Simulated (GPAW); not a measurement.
# MnZn (Pm-3m): the Zn K absorption edge, part 2 of 3

What does one-electron theory with a core hole give for the Zn K edge of MnZn (Pm-3m)?

GPAW 26.7.0; X-ray absorption from dipole matrix elements to empty bands, plane-wave PAW LDA.

So far. Step 2 (The field without a hole): The mesh shows no gap, so the system is treated as a metal and the core electron is put at the Fermi level (neutral cell). Step 3 (Spectrum without a core hole, Zn atom 1): Main maxima below 30 eV (height): 8.4 eV (1.43), 15.6 eV (1.45) and 20.2 eV (1.05). A K edge sees empty p states on the absorber.

## (5) Spectrum with XCH, Zn atom 1

The holes are 6.1 Å apart. In GPAW the data set carries the hole's charge, so charge=0 means a charged cell and charge=-1 a neutral one. The excited electron is kept in the cell, where it fills the lowest empty states and screens the hole. After the field has converged, empty bands are computed with the density fixed and the dipole matrix elements are summed.

xas.py

```python
import numpy as np
from ase import Atoms
from ase.parallel import parprint, paropen
from gpaw import GPAW, PW, FermiDirac, Mixer, MixerDif, setup_paths
from gpaw.test import gen
setup_paths.insert(0, '.')
gen('Zn', name='fch1s', xcname='LDA', corehole=(1, 0, 1), write_xml=True)
from gpaw.mpi import world
world.barrier()

atoms = Atoms('Zn8Mn8',
    cell=[[6.14, 0, 0],
     [0, 6.14, 0],
     [0, 0, 6.14]],
    scaled_positions=[[0.25, 0.25, 0.25],
     [0.25, 0.25, 0.75],
     [0.25, 0.75, 0.25],
     [0.75, 0.25, 0.25],
     [0.25, 0.75, 0.75],
     [0.75, 0.25, 0.75],
     [0.75, 0.75, 0.25],
     [0.75, 0.75, 0.75],
     [0, 0, 0],
     [0, 0, 0.5],
     [0, 0.5, 0],
     [0.5, 0, 0],
     [0, 0.5, 0.5],
     [0.5, 0, 0.5],
     [0.5, 0.5, 0],
     [0.5, 0.5, 0.5]],
    magmoms=[0.0, 0.0, 0.0, 0.0, 0.0, 0.0, 0.0, 0.0, 4.0, 4.0, 4.0, 4.0, 4.0, 4.0, 4.0, 4.0],
    pbc=True)
atoms.calc = calc = GPAW(legacy_gpaw=True, mode=PW(430, force_complex_dtype=True), xc='LDA', setups={0: 'fch1s'},
    kpts={'size': (3, 3, 3), 'gamma': True}, occupations=FermiDirac(0.1),
    charge=-1, mixer=MixerDif(0.05, 8, 50), maxiter=150,
    convergence={'density': 0.0001, 'eigenstates': 1e-6}, txt='scf.txt')
energy = atoms.get_potential_energy() + calc.get_reference_energy()
ef = calc.get_fermi_level()
out = dict(energy=energy, fermi=ef, forces=atoms.get_forces().tolist(), magmoms=atoms.get_magnetic_moments().tolist())
parprint(f'all-electron energy {energy:.4f} eV, Fermi level {ef:.4f} eV')
ev = np.array([[calc.get_eigenvalues(k, s) for k in range(len(calc.get_ibz_k_points()))] for s in range(calc.get_number_of_spins())])
out['homo'], out['lumo'], out['counts'] = ev[ev < ef].max(), ev[ev > ef].min(), sorted(set((ev < ef).sum((0, 2)).tolist()))
out['filled'] = (ev[:, 0] < ef).sum(1).tolist()

from ase.units import Ha
from gpaw.xas import dipole_matrix_elements
nb = int(calc.get_number_of_electrons() / 2) + 180
top, nb = nb, nb + 8 + nb // 12
nscf = calc.fixed_density(kpts={'size': (4, 4, 4), 'gamma': True}, nbands=nb,
    convergence={'bands': top, 'eigenstates': 5e-3}, maxiter=60, txt='nscf.txt')
cell = atoms.cell.array
ops = [cell.T @ U.T @ np.linalg.inv(cell.T) for U in nscf.wfs.kd.symmetry.op_scc]
E = np.arange(-6, 34, 0.1)
fwhm = np.interp(E, [4, 25], [1.67, 3.5])
Y, X, zero, highest = 0, 0, 1e9, 1e9
for spin in range(nscf.get_number_of_spins()):
    wfs = nscf.wfs
    mine = wfs.bd.get_slice()  # this rank's bands
    A = dipole_matrix_elements(wfs.setups[0])
    eps = np.zeros((wfs.kd.nibzkpts, nb))
    d = np.zeros((3, A.shape[1], wfs.kd.nibzkpts, nb), complex)
    for kpt in wfs.kpt_u:
        if kpt.s == spin and 0 in kpt.P_ani:
            eps[kpt.k, mine] = kpt.eps_n * Ha
            d[:, :, kpt.k, mine] = (kpt.weight * wfs.nspins / 2) ** 0.5 * np.inner(A, kpt.P_ani[0])
    world.sum(eps)
    world.sum(d)
    T = np.einsum('amkn,bmkn->abkn', d, d.conj()).real
    T = sum(np.einsum('ai,ijkn,bj->abkn', R, T, R) for R in ops) / len(ops)
    empty = eps > ef
    zero, highest = min(zero, eps[empty].min()), min(highest, eps[:, top - 1].min())
    lines = [(eps, T, empty)] if spin == 0 else lines + [(eps, T, empty)]
for eps, T, empty in lines:
    f = np.einsum('aakn->akn', T).reshape(3, -1)
    x = eps.ravel() - zero
    w = np.interp(x, E, fwhm) / 2.35482
    g = np.exp(-0.5 * ((E[:, None] - x) / w) ** 2) / (w * (2 * np.pi) ** 0.5)
    Y = Y + (f * empty.ravel()) @ g.T
    X = X + (f * ~empty.ravel()) @ g.T
out.update(E=E.round(2).tolist(), xas=Y.tolist(), xes=X.tolist(), zero=zero, valid=highest - zero, nk=len(eps), nb=nb)
for i in range(0, len(E), 10):
    parprint(f'{E[i]:7.2f}', *(f'{v:10.3e}' for v in Y[:, i]))
import json
with paropen('out.json', 'w') as f:
    json.dump(out, f)
```

The run is started by

```sh
> OMP_NUM_THREADS=1 mpirun -n 4 gpaw python xas.py
```

Numbers of over 12 decimals in the logs are rounded to 6 here.

Log:

```text
Input parameters:
  charge: -1
  convergence: {density: 0.0001,
                eigenstates: 1e-06}
  kpts: {gamma: True,
         size: (3, 3, 3)}
  maxiter: 150
  mixer: {backend: pulay,
          beta: 0.05,
          method: difference,
          nmaxold: 8,
          weight: 50}
  mode: {ecut: 430.0,
         force_complex_dtype: True,
         name: pw}
  occupations: {fixmagmom: False,
                name: fermi-dirac,
                width: 0.1}
  setups: {0: fch1s}

Initialize ...

[... PAW data sets ...]

Reference energy: -632267.315280  # eV

Spin-polarized calculation.
Initial magnetic moment: 32.000000

[... convergence settings ...]
Symmetries present (total): 6
  [... symmetry matrices ...]

27 k-points: 3 x 3 x 3 Monkhorst-Pack grid
6 k-points in the irreducible part of the Brillouin zone
       k-points in crystal coordinates                weights
   0:     0.00000000    0.00000000    0.00000000          1/27
   1:     0.33333333    0.00000000   -0.33333333          6/27
   2:     0.33333333    0.00000000    0.00000000          6/27
   3:     0.33333333    0.33333333   -0.33333333          6/27
   4:     0.33333333    0.33333333    0.00000000          6/27
   5:     0.33333333    0.33333333    0.33333333          2/27

Wave functions: Plane wave expansion
  Cutoff energy: 430.000 eV
  Number of coefficients (min, max): 4673, 4698
  Pulay-stress correction: 0.000000 eV/Ang^3 (de/decut=0.000000)
  Using FFTW library
  Wavefunction extrapolation:
    Improved wavefunction reuse through dual PAW basis

Occupation numbers: Fermi-Dirac:
  width: 0.1000  # eV

Eigensolver
   Davidson(niter=2)

Densities:
  Coarse grid: 30*30*30 grid
  Fine grid: 60*60*60 grid
  Total Charge: 0.000000

Density mixing:
  Method: difference
  Backend: pulay
  Linear mixing parameter: 0.05
  old densities: 8
  Width of damping distribution: 1.1
  Damping of long wavelength oscillations: 50

[... Hamiltonian set-up ...]
Number of atoms: 16
Number of atomic orbitals: 176
Number of bands in calculation: 154
Number of valence electrons: 217
Bands to converge: occupied

... initialized

Initializing position-dependent things.

Density initialized from atomic densities
Creating initial wave functions:
  154 bands from LCAO basis set

Positions:
   0 Zn     1.535000    1.535000    1.535000    ( 0.0000,  0.0000,  0.0000)
   1 Zn     1.535000    1.535000    4.605000    ( 0.0000,  0.0000,  0.0000)
   2 Zn     1.535000    4.605000    1.535000    ( 0.0000,  0.0000,  0.0000)
   3 Zn     4.605000    1.535000    1.535000    ( 0.0000,  0.0000,  0.0000)
   4 Zn     1.535000    4.605000    4.605000    ( 0.0000,  0.0000,  0.0000)
   5 Zn     4.605000    1.535000    4.605000    ( 0.0000,  0.0000,  0.0000)
   6 Zn     4.605000    4.605000    1.535000    ( 0.0000,  0.0000,  0.0000)
[...]
13 Mn     3.070000    0.000000    3.070000    ( 0.0000,  0.0000,  4.0000)
  14 Mn     3.070000    3.070000    0.000000    ( 0.0000,  0.0000,  4.0000)
  15 Mn     3.070000    3.070000    3.070000    ( 0.0000,  0.0000,  4.0000)

Unit cell:
           periodic     x           y           z      points  spacing
  1. axis:    yes    6.140000    0.000000    0.000000    30     0.2047
  2. axis:    yes    0.000000    6.140000    0.000000    30     0.2047
  3. axis:    yes    0.000000    0.000000    6.140000    30     0.2047

  Lengths:   6.140000   6.140000   6.140000
  Angles:   90.000000  90.000000  90.000000

Effective grid spacing dv^(1/3) = 0.2047

iter:   1  -142.124246                   +32.2027
iter:   2  -140.567064   -0.54  -1.51    +28.0069
iter:   3  -136.944167   -1.27  -1.58    +25.2314
iter:   4  -136.618865   -1.46  -1.67    +25.0708
iter:   5  -136.995895   -1.77  -1.75    +25.1363
iter:   6  -136.434769   -2.77  -1.95    +25.0207
iter:   7  -136.259953   -2.35  -2.10    +25.0083
iter:   8  -136.202502   -3.25  -2.56    +25.0161
[...]
Converged after 18 iterations.

Dipole moment: (-0.119451, -0.119451, -0.119451) |e|*Ang

Total magnetic moment: (0.000000, 0.000000, 24.726789)
Local magnetic moments:
   0 Zn ( 0.000000,  0.000000, -0.124308)
   1 Zn ( 0.000000,  0.000000, -0.065535)
   2 Zn ( 0.000000,  0.000000, -0.065535)
   3 Zn ( 0.000000,  0.000000, -0.065535)
   4 Zn ( 0.000000,  0.000000, -0.069574)
   5 Zn ( 0.000000,  0.000000, -0.069574)
   6 Zn ( 0.000000,  0.000000, -0.069574)
   7 Zn ( 0.000000,  0.000000, -0.068377)
   8 Mn ( 0.000000,  0.000000,  3.000495)
   9 Mn ( 0.000000,  0.000000,  3.000494)
  10 Mn ( 0.000000,  0.000000,  3.000494)
  11 Mn ( 0.000000,  0.000000,  3.000494)
  12 Mn ( 0.000000,  0.000000,  3.000494)
  13 Mn ( 0.000000,  0.000000,  3.000494)
  14 Mn ( 0.000000,  0.000000,  3.000494)
  15 Mn ( 0.000000,  0.000000,  3.000495)

Energy contributions relative to reference atoms: (reference = -632267.315280)

Kinetic:        -24.528499
Potential:      +38.724293
External:        +0.000000
XC:            -151.453452
Entropy (-ST):   -0.378744
Local:           +1.259121
SIC:             +0.000000
--------------------------
Free energy:   -136.377281
Extrapolated:  -136.187909

Spin contamination: 1.929483 electrons
Showing only first 2 kpts
                      Up                     Down
 Kpt  Band  Eigenvalues  Occupancy  Eigenvalues  Occupancy
  0   106      5.45137    1.00000      8.02768    0.00002
  0   107      5.45137    1.00000      8.02768    0.00002
  0   108      5.59242    1.00000      8.10975    0.00001
  0   109      5.59242    1.00000      8.10975    0.00001

  1   106      5.42352    1.00000      7.95436    0.00004
  1   107      5.48023    1.00000      8.04986    0.00001
  1   108      5.52375    1.00000      8.09545    0.00001
  1   109      5.60662    1.00000      8.13616    0.00001

Fermi level: 6.93183

No gap
No difference between direct/indirect transitions

Forces in eV/Ang:
  0 Zn   -0.00000   -0.00000   -0.00000
  1 Zn   -0.00000   -0.00000    0.00000
  2 Zn   -0.00000    0.00000   -0.00000
  3 Zn    0.00000   -0.00000   -0.00000
  4 Zn   -0.00000    0.00000    0.00000
  5 Zn    0.00000   -0.00000    0.00000
  6 Zn    0.00000    0.00000   -0.00000
[...]
13 Mn    0.00812   -0.00812    0.00812
 14 Mn    0.00812    0.00812   -0.00812
 15 Mn    0.00812    0.00812    0.00812
Scalar-relativistic atomic LDA calculation for Zn (Zinc, Z=30)
Core hole in 1s state (1s occupation: 1.0)
600 radial gridpoints.
|------------------------------------------------|
|------------------------------------------------|
[... the atom generator's iteration count ...]

Energy contributions:
-------------------------
Kinetic:    +1455.313461
XC:           -60.592874
Potential:  -2831.921453
-------------------------
Total:      -1437.200866

state      eigenvalue         ekin         rmax
-----------------------------------------------
1s^1.0 :  -362.370562   457.247084        0.033
2s^2.0 :   -45.586324    89.692358        0.186
2p^6.0 :   -40.551796    88.902557        0.147
3s^2.0 :    -5.578362    20.178333        0.572
3p^6.0 :    -3.921210    18.278078        0.568
3d^10.0:    -1.035193    13.091422        0.530
4s^2.0 :    -0.603317     2.163486        1.866
4p^0.0 :    -0.343743     1.345124        2.300
-----------------------------------------------
(units: Bohr and Hartree)

Generating PAW setup
Kinetic energy of the core from tauc = 1332.765430293097
Cutoffs:
rc(s)=2.430
rc(p)=2.400
rc(d)=2.230
rc(vbar)=2.260
rc(comp)=2.200
rc(nct)=2.430

Kinetic energy of the core states: 1320.072273
Charge: 1.0
Core electrons: 17.0
Valence electrons: 12.0
Pseudo-core charge: 0.063801
Shape function alpha=2.066
Pseudo-electron charge 3.436182
state    eigenvalue         norm
--------------------------------
4s(2) :    -0.603317     1.206269
*s    :     0.396683
4p(0) :    -0.343743     1.021921
*p    :     0.656257
3d(10):    -1.035193     0.095984
*d    :    -0.035193
--------------------------------

Diagonalizing with gridspacing h=0.050

state   all-electron     PAW
-------------------------------
4s:      -0.603317    -0.603615
4p:      -0.343743    -0.343956
3d:      -1.035193    -1.035651
*f:                   -0.018332
-------------------------------
all-electron energy -632403.5032 eV, Fermi level 6.9318 eV
  -6.00  8.852e-25  8.852e-25  8.852e-25
  -5.00  6.827e-20  6.827e-20  6.827e-20
  -4.00  7.639e-16  7.639e-16  7.639e-16
  -3.00  1.262e-12  1.262e-12  1.262e-12
  -2.00  3.162e-10  3.162e-10  3.162e-10
  -1.00  1.258e-08  1.258e-08  1.258e-08
  -0.00  8.667e-08  8.667e-08  8.667e-08
[...]
31.00  3.207e-07  3.207e-07  3.207e-07
  32.00  3.110e-07  3.110e-07  3.110e-07
  33.00  2.989e-07  2.989e-07  2.989e-07
```

Run time: 5.6 min. Hardware: 4 MPI ranks of Intel Xeon Platinum 8259CL at 2.50GHz (Skylake/Cascade Lake), shared host; peak memory 0.91 GiB.

The Zn K spectrum, Zn atom 1, excited-electron core hole (neutral cell) (energy from the lowest empty level; intensity scaled to a mean of 1 over the first 20 eV):

```
E (eV)  intensity
  -2.0       0.00
  -1.5       0.01
  -1.0       0.04
  -0.5       0.13
   0.0       0.28
   0.5       0.41
   1.0       0.45
   1.5       0.45
   2.0       0.48
   2.5       0.52
   3.0       0.56
   3.5       0.61
   4.0       0.71
   4.5       0.88
   5.0       1.08
   5.5       1.26
   6.0       1.39
   6.5       1.49
   7.0       1.56
   7.5       1.57
   8.0       1.52
   8.5       1.43
   9.0       1.33
   9.5       1.24
  10.0       1.16
  10.5       1.10
  11.0       1.05
  11.5       1.00
  12.0       0.96
  12.5       0.96
  13.0       1.03
  13.5       1.16
  14.0       1.27
  14.5       1.30
  15.0       1.22
  15.5       1.07
  16.0       0.93
  16.5       0.86
  17.0       0.86
  17.5       0.90
  18.0       0.92
  18.5       0.90
  19.0       0.86
  19.5       0.80
  20.0       0.75
  20.5       0.75
  21.0       0.77
  21.5       0.83
  22.0       0.89
  22.5       0.95
  23.0       0.99
  23.5       1.00
  24.0       0.99
  24.5       0.96
  25.0       0.93
  25.5       0.92
  26.0       0.93
  26.5       0.98
  27.0       1.04
  27.5       1.10
  28.0       1.15
  28.5       1.16
  29.0       1.15
  29.5       1.12
  30.0       1.09
  30.5       1.06
  31.0       1.04
  31.5       1.02
  32.0       1.01
```

Main maxima below 30 eV (height): 7.4 eV (1.57), 14.4 eV (1.31), 18.0 eV (0.92), 23.4 eV (1.00) and 28.6 eV (1.16). 

The total-energy difference is 9640.42 eV.

## (6) Supercell without a hole, the energy reference

The cell and mesh change for the next run, so it gets a reference energy of its own.

scf.py

```python
import numpy as np
from ase import Atoms
from ase.parallel import parprint, paropen
from gpaw import GPAW, PW, FermiDirac, Mixer, MixerDif, setup_paths
from gpaw.test import gen
setup_paths.insert(0, '.')
gen('Zn', name='nch1s', xcname='LDA', corehole=(1, 0, 0), write_xml=True)
from gpaw.mpi import world
world.barrier()

atoms = Atoms('Zn4Mn4',
    cell=[[3.07, 3.07, 3.07],
     [-3.07, 3.07, -3.07],
     [-3.07, -3.07, 3.07]],
    scaled_positions=[[0.5, 0, 0],
     [0.5, 0.5, 0.5],
     [0, 0, 0.5],
     [0, 0.5, 0],
     [0, 0, 0],
     [0, 0.5, 0.5],
     [0.5, 0, 0.5],
     [0.5, 0.5, 0]],
    magmoms=[0.0, 0.0, 0.0, 0.0, 4.0, 4.0, 4.0, 4.0],
    pbc=True)
atoms.calc = calc = GPAW(legacy_gpaw=True, mode=PW(430, force_complex_dtype=True), xc='LDA', setups={0: 'nch1s'},
    kpts={'size': (5, 5, 5), 'gamma': True}, occupations=FermiDirac(0.1),
    charge=0, mixer=MixerDif(0.05, 8, 50), maxiter=150,
    convergence={'density': 0.0001, 'eigenstates': 1e-6}, txt='scf.txt')
energy = atoms.get_potential_energy() + calc.get_reference_energy()
ef = calc.get_fermi_level()
out = dict(energy=energy, fermi=ef, forces=atoms.get_forces().tolist(), magmoms=atoms.get_magnetic_moments().tolist())
parprint(f'all-electron energy {energy:.4f} eV, Fermi level {ef:.4f} eV')
ev = np.array([[calc.get_eigenvalues(k, s) for k in range(len(calc.get_ibz_k_points()))] for s in range(calc.get_number_of_spins())])
out['homo'], out['lumo'], out['counts'] = ev[ev < ef].max(), ev[ev > ef].min(), sorted(set((ev < ef).sum((0, 2)).tolist()))
out['filled'] = (ev[:, 0] < ef).sum(1).tolist()
import json
with paropen('out.json', 'w') as f:
    json.dump(out, f)
```

The run is started by

```sh
> OMP_NUM_THREADS=1 mpirun -n 4 gpaw python scf.py
```

Log:

```text
Input parameters:
  convergence: {density: 0.0001,
                eigenstates: 1e-06}
  kpts: {gamma: True,
         size: (5, 5, 5)}
  maxiter: 150
  mixer: {backend: pulay,
          beta: 0.05,
          method: difference,
          nmaxold: 8,
          weight: 50}
  mode: {ecut: 430.0,
         force_complex_dtype: True,
         name: pw}
  occupations: {fixmagmom: False,
                name: fermi-dirac,
[...]
*s    :     0.771506
4p(0) :    -0.045217     1.008310
*p    :     0.954783
3d(10):    -0.383140     0.154691
*d    :     0.616860
--------------------------------

Diagonalizing with gridspacing h=0.050

state   all-electron     PAW
-------------------------------
4s:      -0.228494    -0.228671
4p:      -0.045217    -0.045275
3d:      -0.383140    -0.383726
*f:                    0.072913
-------------------------------
all-electron energy -321021.9678 eV, Fermi level 6.7450 eV
[key lines of the parts left out:]
Converged after 20 iterations.
Dipole moment: (0.000000, -0.000000, 0.000000) |e|*Ang
Free energy:    -48.563952
Fermi level: 6.74497
```

The job ended after 92 s (4 MPI ranks; peak memory 0.45 GiB).

Reference energy: -321021.968 eV with the cores included.

(Part 2 of 3 ends here.)

[Banner, clock and machine lines of the logs are left out without a mark of their own.]

[Logs are printed without paths, hosts, clocks, repeated set-up lines and the standing remarks that a program may print on its own settings, such as how far it seeks lower states.]

[Hosts, paths, dates, database ids (printed as entryN), source tags and the programs' standing remarks are cut or masked in the printed files.]

[Lists of maxima count a maximum above −3 eV only where it reaches 4 % of the highest in the window and stands out from its surroundings by 2 % of it (1.5 % where it reaches 55 %); shoulders and weaker maxima are passed over, and of the rest the first, up to two pre-edge ones and the few strongest are named.]
